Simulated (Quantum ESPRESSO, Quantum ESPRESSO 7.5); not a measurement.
**From contact to tunnelling: vacuum gaps between two Mo(100) faces**

Wanted: T at the Fermi level along a series, and its decay constant, for vacuum gaps between two Mo(100) faces.

Calculated with Quantum ESPRESSO 7.5; plane-wave DFT, PBE, PseudoDojo norm-conserving pseudopotentials.

## Step 1: Starting point

The cell holds 20 atoms: 20 Mo. Its edges and angles: a = 3.160 Å, b = 3.160 Å, c = 33.020 Å, α = 90.0°, β = 90.0°, γ = 90.0°. It derives from Mo. Regions: left lead, 10 atoms (10 Mo); right lead, 10 atoms (10 Mo). The structure is stacked along c, and the current runs across the ab planes.

## Step 2: Ground state, 3 Å

One periodic cell holds a stretch of lead, the junction and more lead; the atoms stay as built.

File j0.scf.in:

```
&control
  prefix = 'j0.scf'
  outdir = './out'
  pseudo_dir = './pseudo'
  calculation = 'scf'
  tprnfor = .true.
/
&system
  ibrav = 0
  nat = 20
  ntyp = 1
  ecutwfc = 72
  ecutrho = 288
  occupations = 'smearing'
  smearing = 'mv'
  degauss = 0.01
/
&electrons
  conv_thr = 1e-07
  mixing_beta = 0.25
  electron_maxstep = 120
  mixing_mode = 'local-TF'
/
ATOMIC_SPECIES
  Mo  95.9500  Mo.dojo-sr-pbe-0.4.1-standard.upf
CELL_PARAMETERS angstrom
  3.16000000000000 0.00000000000000 0.00000000000000
  0.00000000000000 3.16000000000000 0.00000000000000
  0.00000000000000 0.00000000000000 33.02000000000000
ATOMIC_POSITIONS crystal
  Mo  0.000000000000 0.000000000000 0.000000000000
  Mo  0.500000000000 0.500000000000 0.047849788007
  Mo  0.000000000000 0.000000000000 0.095699576015
  Mo  0.500000000000 0.500000000000 0.143549364022
  Mo  0.000000000000 0.000000000000 0.191399152029
  Mo  0.500000000000 0.500000000000 0.239248940036
  Mo  0.000000000000 0.000000000000 0.287098728044
  Mo  0.500000000000 0.500000000000 0.334948516051
  Mo  0.000000000000 0.000000000000 0.382798304058
  Mo  0.500000000000 0.500000000000 0.430648092065
  Mo  0.000000000000 0.000000000000 0.521502119927
  Mo  0.500000000000 0.500000000000 0.569351907935
  Mo  0.000000000000 0.000000000000 0.617201695942
  Mo  0.500000000000 0.500000000000 0.665051483949
  Mo  0.000000000000 0.000000000000 0.712901271956
  Mo  0.500000000000 0.500000000000 0.760751059964
  Mo  0.000000000000 0.000000000000 0.808600847971
  Mo  0.500000000000 0.500000000000 0.856450635978
  Mo  0.000000000000 0.000000000000 0.904300423985
  Mo  0.500000000000 0.500000000000 0.952150211993
K_POINTS automatic
  8 8 1 0 0 0
```

Run with:

```console
$ OMP_NUM_THREADS=1 mpirun -n 4 pw.x -nk 4 -in j0.scf.in > j0.scf.out
```

The log of the run:

```text
Program PWSCF v.7.5 starts
[citation notice left out]

     Parallel version (MPI & OpenMP), running on       4 processor cores
     Number of MPI processes:                 4
     Threads/MPI process:                     1

     MPI processes distributed on     1 nodes
[...]
Current dimensions of program PWSCF are:
     Max number of different atomic species (ntypx) = 10
     Max number of k-points (npk) =  40000
     Max angular momentum in pseudopotentials (lmaxx) =  4
     Message from routine setup:
     using ibrav=0 with symmetry is DISCOURAGED, use correct ibrav instead

     K-points division:     npool     =       4
     Subspace diagonalization in iterative solution of the eigenvalue problem:
     a serial algorithm will be used

     G-vector sticks info
     --------------------
     sticks:   dense  smooth     PW     G-vecs:    dense   smooth      PW
     Sum         821     821    241               183317   183317   29663

     Using Slab Decomposition

     bravais-lattice index     =            0
     lattice parameter (alat)  =       5.9715  a.u.
     unit-cell volume          =    2225.0913 (a.u.)^3
     number of atoms/cell      =           20
     number of atomic types    =            1
     number of electrons       =       280.00
     number of Kohn-Sham states=          168
     kinetic-energy cutoff     =      72.0000  Ry
     charge density cutoff     =     288.0000  Ry
     scf convergence threshold =      1.0E-07
     mixing beta               =       0.2500
     number of iterations used =            8  local-TF  mixing
     Exchange-correlation= PBE
                           (   1   4   3   4   0   0   0)

     celldm(1)=   5.971535  celldm(2)=   0.000000  celldm(3)=   0.000000
     celldm(4)=   0.000000  celldm(5)=   0.000000  celldm(6)=   0.000000

     crystal axes: (cart. coord. in units of alat)
               a(1) = (   1.000000   0.000000   0.000000 )
               a(2) = (   0.000000   1.000000   0.000000 )
               a(3) = (   0.000000   0.000000  10.449367 )

     reciprocal axes: (cart. coord. in units 2 pi/alat)
               b(1) = (  1.000000  0.000000  0.000000 )
               b(2) = (  0.000000  1.000000  0.000000 )
               b(3) = (  0.000000  0.000000  0.095700 )

     PseudoPot. # 1 for Mo read from file:
     ./pseudo/Mo.dojo-sr-pbe-0.4.1-standard.upf
     Pseudo is Norm-conserving + core correction, Zval = 14.0
     Generated using ONCVPSP code by D. R. Hamann
     Using radial grid of 1640 points,  6 beta functions with:
                l(1) =   0
                l(2) =   0
                l(3) =   1
                l(4) =   1
                l(5) =   2
                l(6) =   2

     atomic species   valence    mass     pseudopotential
     Mo               14.00    95.95000     Mo( 1.00)

      8 Sym. Ops. (no inversion) found

   Cartesian axes

     site n.     atom                  positions (alat units)
         1        Mo     tau(   1) = (   0.0000000   0.0000000   0.0000000  )
         2        Mo     tau(   2) = (   0.5000000   0.5000000   0.5000000  )
         3        Mo     tau(   3) = (   0.0000000   0.0000000   1.0000000  )
         4        Mo     tau(   4) = (   0.5000000   0.5000000   1.5000000  )
         5        Mo     tau(   5) = (   0.0000000   0.0000000   2.0000000  )
         6        Mo     tau(   6) = (   0.5000000   0.5000000   2.5000000  )
         7        Mo     tau(   7) = (   0.0000000   0.0000000   3.0000000  )
         8        Mo     tau(   8) = (   0.5000000   0.5000000   3.5000000  )
         9        Mo     tau(   9) = (   0.0000000   0.0000000   4.0000000  )
        10        Mo     tau(  10) = (   0.5000000   0.5000000   4.5000000  )
        11        Mo     tau(  11) = (   0.0000000   0.0000000   5.4493671  )
        12        Mo     tau(  12) = (   0.5000000   0.5000000   5.9493671  )
        13        Mo     tau(  13) = (   0.0000000   0.0000000   6.4493671  )
        14        Mo     tau(  14) = (   0.5000000   0.5000000   6.9493671  )
        15        Mo     tau(  15) = (   0.0000000   0.0000000   7.4493671  )
        16        Mo     tau(  16) = (   0.5000000   0.5000000   7.9493671  )
        17        Mo     tau(  17) = (   0.0000000   0.0000000   8.4493671  )
        18        Mo     tau(  18) = (   0.5000000   0.5000000   8.9493671  )
        19        Mo     tau(  19) = (   0.0000000   0.0000000   9.4493671  )
        20        Mo     tau(  20) = (   0.5000000   0.5000000   9.9493671  )

     number of k points=    15  Marzari-Vanderbilt smearing, width (Ry)=  0.0100
                       cart. coord. in units 2pi/alat
        k(    1) = (   0.0000000   0.0000000   0.0000000), wk =   0.0312500
        k(    2) = (   0.0000000   0.1250000   0.0000000), wk =   0.1250000
        k(    3) = (   0.0000000   0.2500000   0.0000000), wk =   0.1250000
        k(    4) = (   0.0000000   0.3750000   0.0000000), wk =   0.1250000
        k(    5) = (   0.0000000  -0.5000000   0.0000000), wk =   0.0625000
        k(    6) = (   0.1250000   0.1250000   0.0000000), wk =   0.1250000
        k(    7) = (   0.1250000   0.2500000   0.0000000), wk =   0.2500000
        k(    8) = (   0.1250000   0.3750000   0.0000000), wk =   0.2500000
        k(    9) = (   0.1250000  -0.5000000   0.0000000), wk =   0.1250000
        k(   10) = (   0.2500000   0.2500000   0.0000000), wk =   0.1250000
[...]
k(   15) = (  -0.5000000  -0.5000000   0.0000000), wk =   0.0312500

     Dense  grid:   183317 G-vectors     FFT dimensions: (  36,  36, 360)

     Estimated max dynamical RAM per process >     771.44 MB

     Estimated total dynamical RAM >       2.88 GB

     Initial potential from superposition of free atoms

     starting charge     279.9713, renormalised to     280.0000
     Starting wfcs are  200 randomized atomic wfcs

     total cpu time spent up to now is       14.9 secs

     per-process dynamical memory:   529.5 Mb

     Self-consistent Calculation

     iteration #  1     ecut=    72.00 Ry     beta= 0.25
     Davidson diagonalization with overlap
     ethr =  1.00E-02,  avg # of iterations =  2.9

     total cpu time spent up to now is       53.6 secs

     total energy              =   -2811.39275849 Ry
     estimated scf accuracy    <       8.41605434 Ry

     iteration #  2     ecut=    72.00 Ry     beta= 0.25
[...]
total energy              =   -2811.09177809 Ry
     estimated scf accuracy    <       2.57927614 Ry

     iteration #  3     ecut=    72.00 Ry     beta= 0.25
[...]
18.4344  18.4539  18.4540  18.4748  18.5290  18.5714  18.5764  18.6356
    18.6651  18.7249  18.7427  18.9329  18.9599  19.1443  19.2647  19.3763
    19.3844  19.7109  19.7812  20.1071  20.1465  20.1985  20.2613  20.2737
    20.4228  20.4633  20.4738  20.5675  20.5947  20.6657  20.6792  20.7427
    20.8158  20.8876  20.9760  21.0092  21.0191  21.0395  21.0546  21.0932
    21.1527  21.1789  21.3786  21.4426  21.4922  21.6081  21.8118  21.8894

          k = 0.0000 0.3750 0.0000 ( 22896 PWs)   bands (ev):

   -41.1320 -41.1208 -41.1091 -41.0944 -41.0788 -41.0657 -41.0526 -41.0461
   -41.0282 -41.0011 -40.9876 -40.9784 -40.9693 -40.9678 -40.9273 -40.9273
   -40.8678 -40.8674 -40.7850 -40.7842 -15.8635 -15.8634 -15.8211 -15.8210
   -15.7657 -15.7642 -15.6979 -15.6944 -15.6235 -15.6179 -15.5407 -15.5354
   -15.4582 -15.4515 -15.3737 -15.3029 -15.2226 -15.2000 -15.1823 -15.1785
   -15.1617 -15.1410 -15.1361 -15.1222 -15.1098 -15.0849 -15.0828 -15.0618
   -15.0577 -15.0329 -14.9933 -14.9882 -14.9476 -14.9206 -14.9175 -14.8919
   -14.8723 -14.8618 -14.8604 -14.8505 -14.8466 -14.8247 -14.8126 -14.8122
   -14.7794 -14.7643 -14.7132 -14.7043 -14.6636 -14.6616 -14.6560 -14.6545
   -14.6138 -14.6111 -14.5867 -14.5847 -14.5352 -14.5316 -14.4965 -14.4938
    14.9480  14.9484  15.0323  15.0337  15.1431  15.1472  15.2683  15.2689
    15.3204  15.3394  15.3612  15.4336  15.5820  15.7230  15.9057  16.0558
    16.1765  16.2402  16.3904  16.4889  16.5640  16.8329  16.8818  16.8832
    16.8835  17.0051  17.0065  17.1875  17.1935  17.2310  17.4265  17.4347
    17.6208  17.7218  17.7433  18.0611  18.0882  18.1806  18.3210  18.3349
    18.4330  18.4948  18.5053  18.5381  18.5893  18.6492  18.7788  18.9371
    19.0095  19.0939  19.2508  19.2641  19.3030  19.4811  19.5083  19.6332
    19.7639  19.8908  19.9774  20.0964  20.0996  20.1501  20.2262  20.2359
    20.2497  20.3004  20.3024  20.3212  20.3519  20.4159  20.5563  20.5953
    20.6495  20.7768  20.8793  20.9998  21.0086  21.2353  21.3133  21.4209
    21.4951  21.5038  21.6246  21.6306  21.7835  22.0358  22.0758  22.1371

          k = 0.0000-0.5000 0.0000 ( 22872 PWs)   bands (ev):

   -41.0561 -41.0561 -41.0503 -41.0503 -41.0431 -41.0431 -41.0375 -41.0375
   -41.0320 -41.0320 -41.0262 -41.0262 -41.0138 -41.0138 -40.9523 -40.9523
   -40.8466 -40.8466 -40.8098 -40.8098 -15.9090 -15.9090 -15.8651 -15.8651
   -15.8069 -15.8069 -15.7348 -15.7348 -15.6560 -15.6560 -15.5670 -15.5670
   -15.4724 -15.4724 -15.3776 -15.3776 -15.2960 -15.2960 -15.1582 -15.1582
   -15.0297 -15.0297 -15.0229 -15.0229 -15.0146 -15.0146 -15.0083 -15.0083
   -15.0005 -15.0005 -14.9988 -14.9988 -14.9970 -14.9970 -14.9853 -14.9853
   -14.9248 -14.9248 -14.9228 -14.9228 -14.8481 -14.8481 -14.8214 -14.8214
   -14.7705 -14.7705 -14.7156 -14.7156 -14.7075 -14.7075 -14.6532 -14.6532
   -14.6131 -14.6131 -14.5866 -14.5866 -14.5326 -14.5326 -14.4971 -14.4971
    14.7890  14.7890  14.9015  14.9015  15.0592  15.0592  15.2747  15.2747
    15.5070  15.5070  15.7902  15.7902  16.0281  16.0281  16.2237  16.2237
    16.2901  16.2901  16.7022  16.7022  16.8286  16.8286  16.8957  16.8957
    17.0141  17.0141  17.2684  17.2684  17.4018  17.4018  17.4504  17.4504
    17.5654  17.5654  17.6662  17.6662  17.9393  17.9393  17.9840  17.9840
    18.2778  18.2778  18.3258  18.3258  18.7770  18.7770  18.9951  18.9951
    19.0995  19.0995  19.1608  19.1608  19.5072  19.5072  19.6175  19.6175
    19.6926  19.6926  19.8894  19.8894  20.2334  20.2334  20.3689  20.3689
    20.5335  20.5335  20.7760  20.7760  20.9924  20.9924  21.0075  21.0075
    21.2052  21.2052  21.4144  21.4144  21.4428  21.4428  21.5853  21.5853
    21.6173  21.6173  21.6566  21.6566  21.8583  21.8583  22.2558  22.2558

          k = 0.1250 0.1250 0.0000 ( 22919 PWs)   bands (ev):

   -41.2408 -41.2239 -41.2038 -41.1787 -41.1529 -41.1284 -41.1015 -41.0766
   -41.0355 -40.9881 -40.9575 -40.9327 -40.9178 -40.9060 -40.8917 -40.8811
   -40.8560 -40.8556 -40.7367 -40.7354 -15.6111 -15.6106 -15.5776 -15.5770
   -15.5542 -15.5366 -15.5323 -15.5231 -15.4840 -15.4830 -15.4817 -15.4404
   -15.4332 -15.4161 -15.3792 -15.3625 -15.3493 -15.3185 -15.2936 -15.2866
   -15.2481 -15.2257 -15.2121 -15.1714 -15.1408 -15.1267 -15.0823 -15.0815
   -15.0651 -15.0133 -15.0081 -15.0062 -14.9562 -14.9513 -14.9387 -14.8854
   -14.8827 -14.8644 -14.8135 -14.8105 -14.8053 -14.7609 -14.7416 -14.7311
   -14.6933 -14.6809 -14.6612 -14.6385 -14.6317 -14.6226 -14.6123 -14.6087
   -14.5945 -14.5729 -14.5713 -14.5640 -14.5095 -14.5073 -14.4913 -14.4886
    13.5224  13.6850  13.8966  14.2241  14.5008  14.9483  15.0944  15.1962
    15.2169  15.2549  15.3070  15.4339  15.4716  15.6048  15.6677  15.7532
    15.8058  15.8443  16.0434  16.0537  16.2405  16.2966  16.3184  16.3821
    16.4823  16.6188  16.6718  16.9014  16.9766  17.1956  17.4365  17.6696
    17.8290  17.9700  17.9955  17.9955  18.0678  18.1089  18.1224  18.1670
    18.2360  18.2802  18.2841  18.2991  18.3128  18.3841  18.4526  18.5711
    18.5906  18.5986  18.8032  18.8869  19.2050  19.2955  19.3784  19.4135
    19.5603  19.7194  19.7618  19.7994  20.0852  20.1068  20.1202  20.2766
    20.2930  20.3582  20.4232  20.4992  20.5490  20.6116  20.8268  20.9275
    20.9466  21.0514  21.2066  21.2510  21.2684  21.3070  21.3759  21.3833
    21.4625  21.5375  21.5502  21.6599  21.6626  21.6953  21.7623  21.8482

[...]
the Fermi energy is    20.0375 ev

!    total energy              =   -2810.91923496 Ry
     estimated scf accuracy    <       0.00000003 Ry
     smearing contrib. (-TS)   =      -0.00073562 Ry
     internal energy E=F+TS    =   -2810.91849934 Ry

     The total energy is F=E-TS. E is the sum of the following terms:
     one-electron contribution =    -922.04611018 Ry
     hartree contribution      =     623.98220460 Ry
     xc contribution           =    -411.92001386 Ry
     ewald contribution        =   -2100.93457989 Ry

     convergence has been achieved in  19 iterations

     Forces acting on atoms (cartesian axes, Ry/au):

     atom    1 type  1   force =     0.00000000    0.00000000   -0.00560905
     atom    2 type  1   force =     0.00000000    0.00000000    0.00223030
     atom    3 type  1   force =     0.00000000    0.00000000   -0.00220794
     atom    4 type  1   force =     0.00000000    0.00000000    0.00118219
     atom    5 type  1   force =     0.00000000    0.00000000   -0.00008773
     atom    6 type  1   force =     0.00000000    0.00000000   -0.00172168
     atom    7 type  1   force =     0.00000000    0.00000000    0.00191862
     atom    8 type  1   force =     0.00000000    0.00000000    0.00858365
     atom    9 type  1   force =     0.00000000    0.00000000    0.03213541
     atom   10 type  1   force =     0.00000000    0.00000000    0.02159718
     atom   11 type  1   force =     0.00000000    0.00000000   -0.02159703
     atom   12 type  1   force =     0.00000000    0.00000000   -0.03213516
     atom   13 type  1   force =     0.00000000    0.00000000   -0.00858381
     atom   14 type  1   force =     0.00000000    0.00000000   -0.00191875
     atom   15 type  1   force =     0.00000000    0.00000000    0.00172168
     atom   16 type  1   force =     0.00000000    0.00000000    0.00008794
     atom   17 type  1   force =     0.00000000    0.00000000   -0.00118216
     atom   18 type  1   force =     0.00000000    0.00000000    0.00220758
     atom   19 type  1   force =     0.00000000    0.00000000   -0.00223045
     atom   20 type  1   force =     0.00000000    0.00000000    0.00560920

     Total force =     0.056959     Total SCF correction =     0.000687

[...]
=------------------------------------------------------------------------------=
   JOB DONE.
=------------------------------------------------------------------------------=
```

The job ended after 12 min (4 MPI ranks of Arm Neoverse V2, shared host; peak memory 3.1 GiB; 48 min of CPU time).

This step gave:

* free energy: -38244.5045 eV
* Fermi energy: 20.04 eV

The run needed 19 iterations to bring the estimated error under 1e-07 Ry; the largest force on any atom, held or free, is 0.83 eV/Å.

(Part 1 of 5 ends here.)

[Logs are printed without paths, hosts, clocks, repeated set-up lines and the standing remarks that a program may print on its own settings, such as how far it seeks lower states.]

[Hosts, paths, dates, database ids (printed as entryN), source tags and the programs' standing remarks are cut or masked in the printed files.]

[Maps of the electrostatic potential energy from the unnamed code leave out the sawtooth potential of an applied field or a dipole correction, so their vacuum need not be flat; planar profiles and work functions include it.]
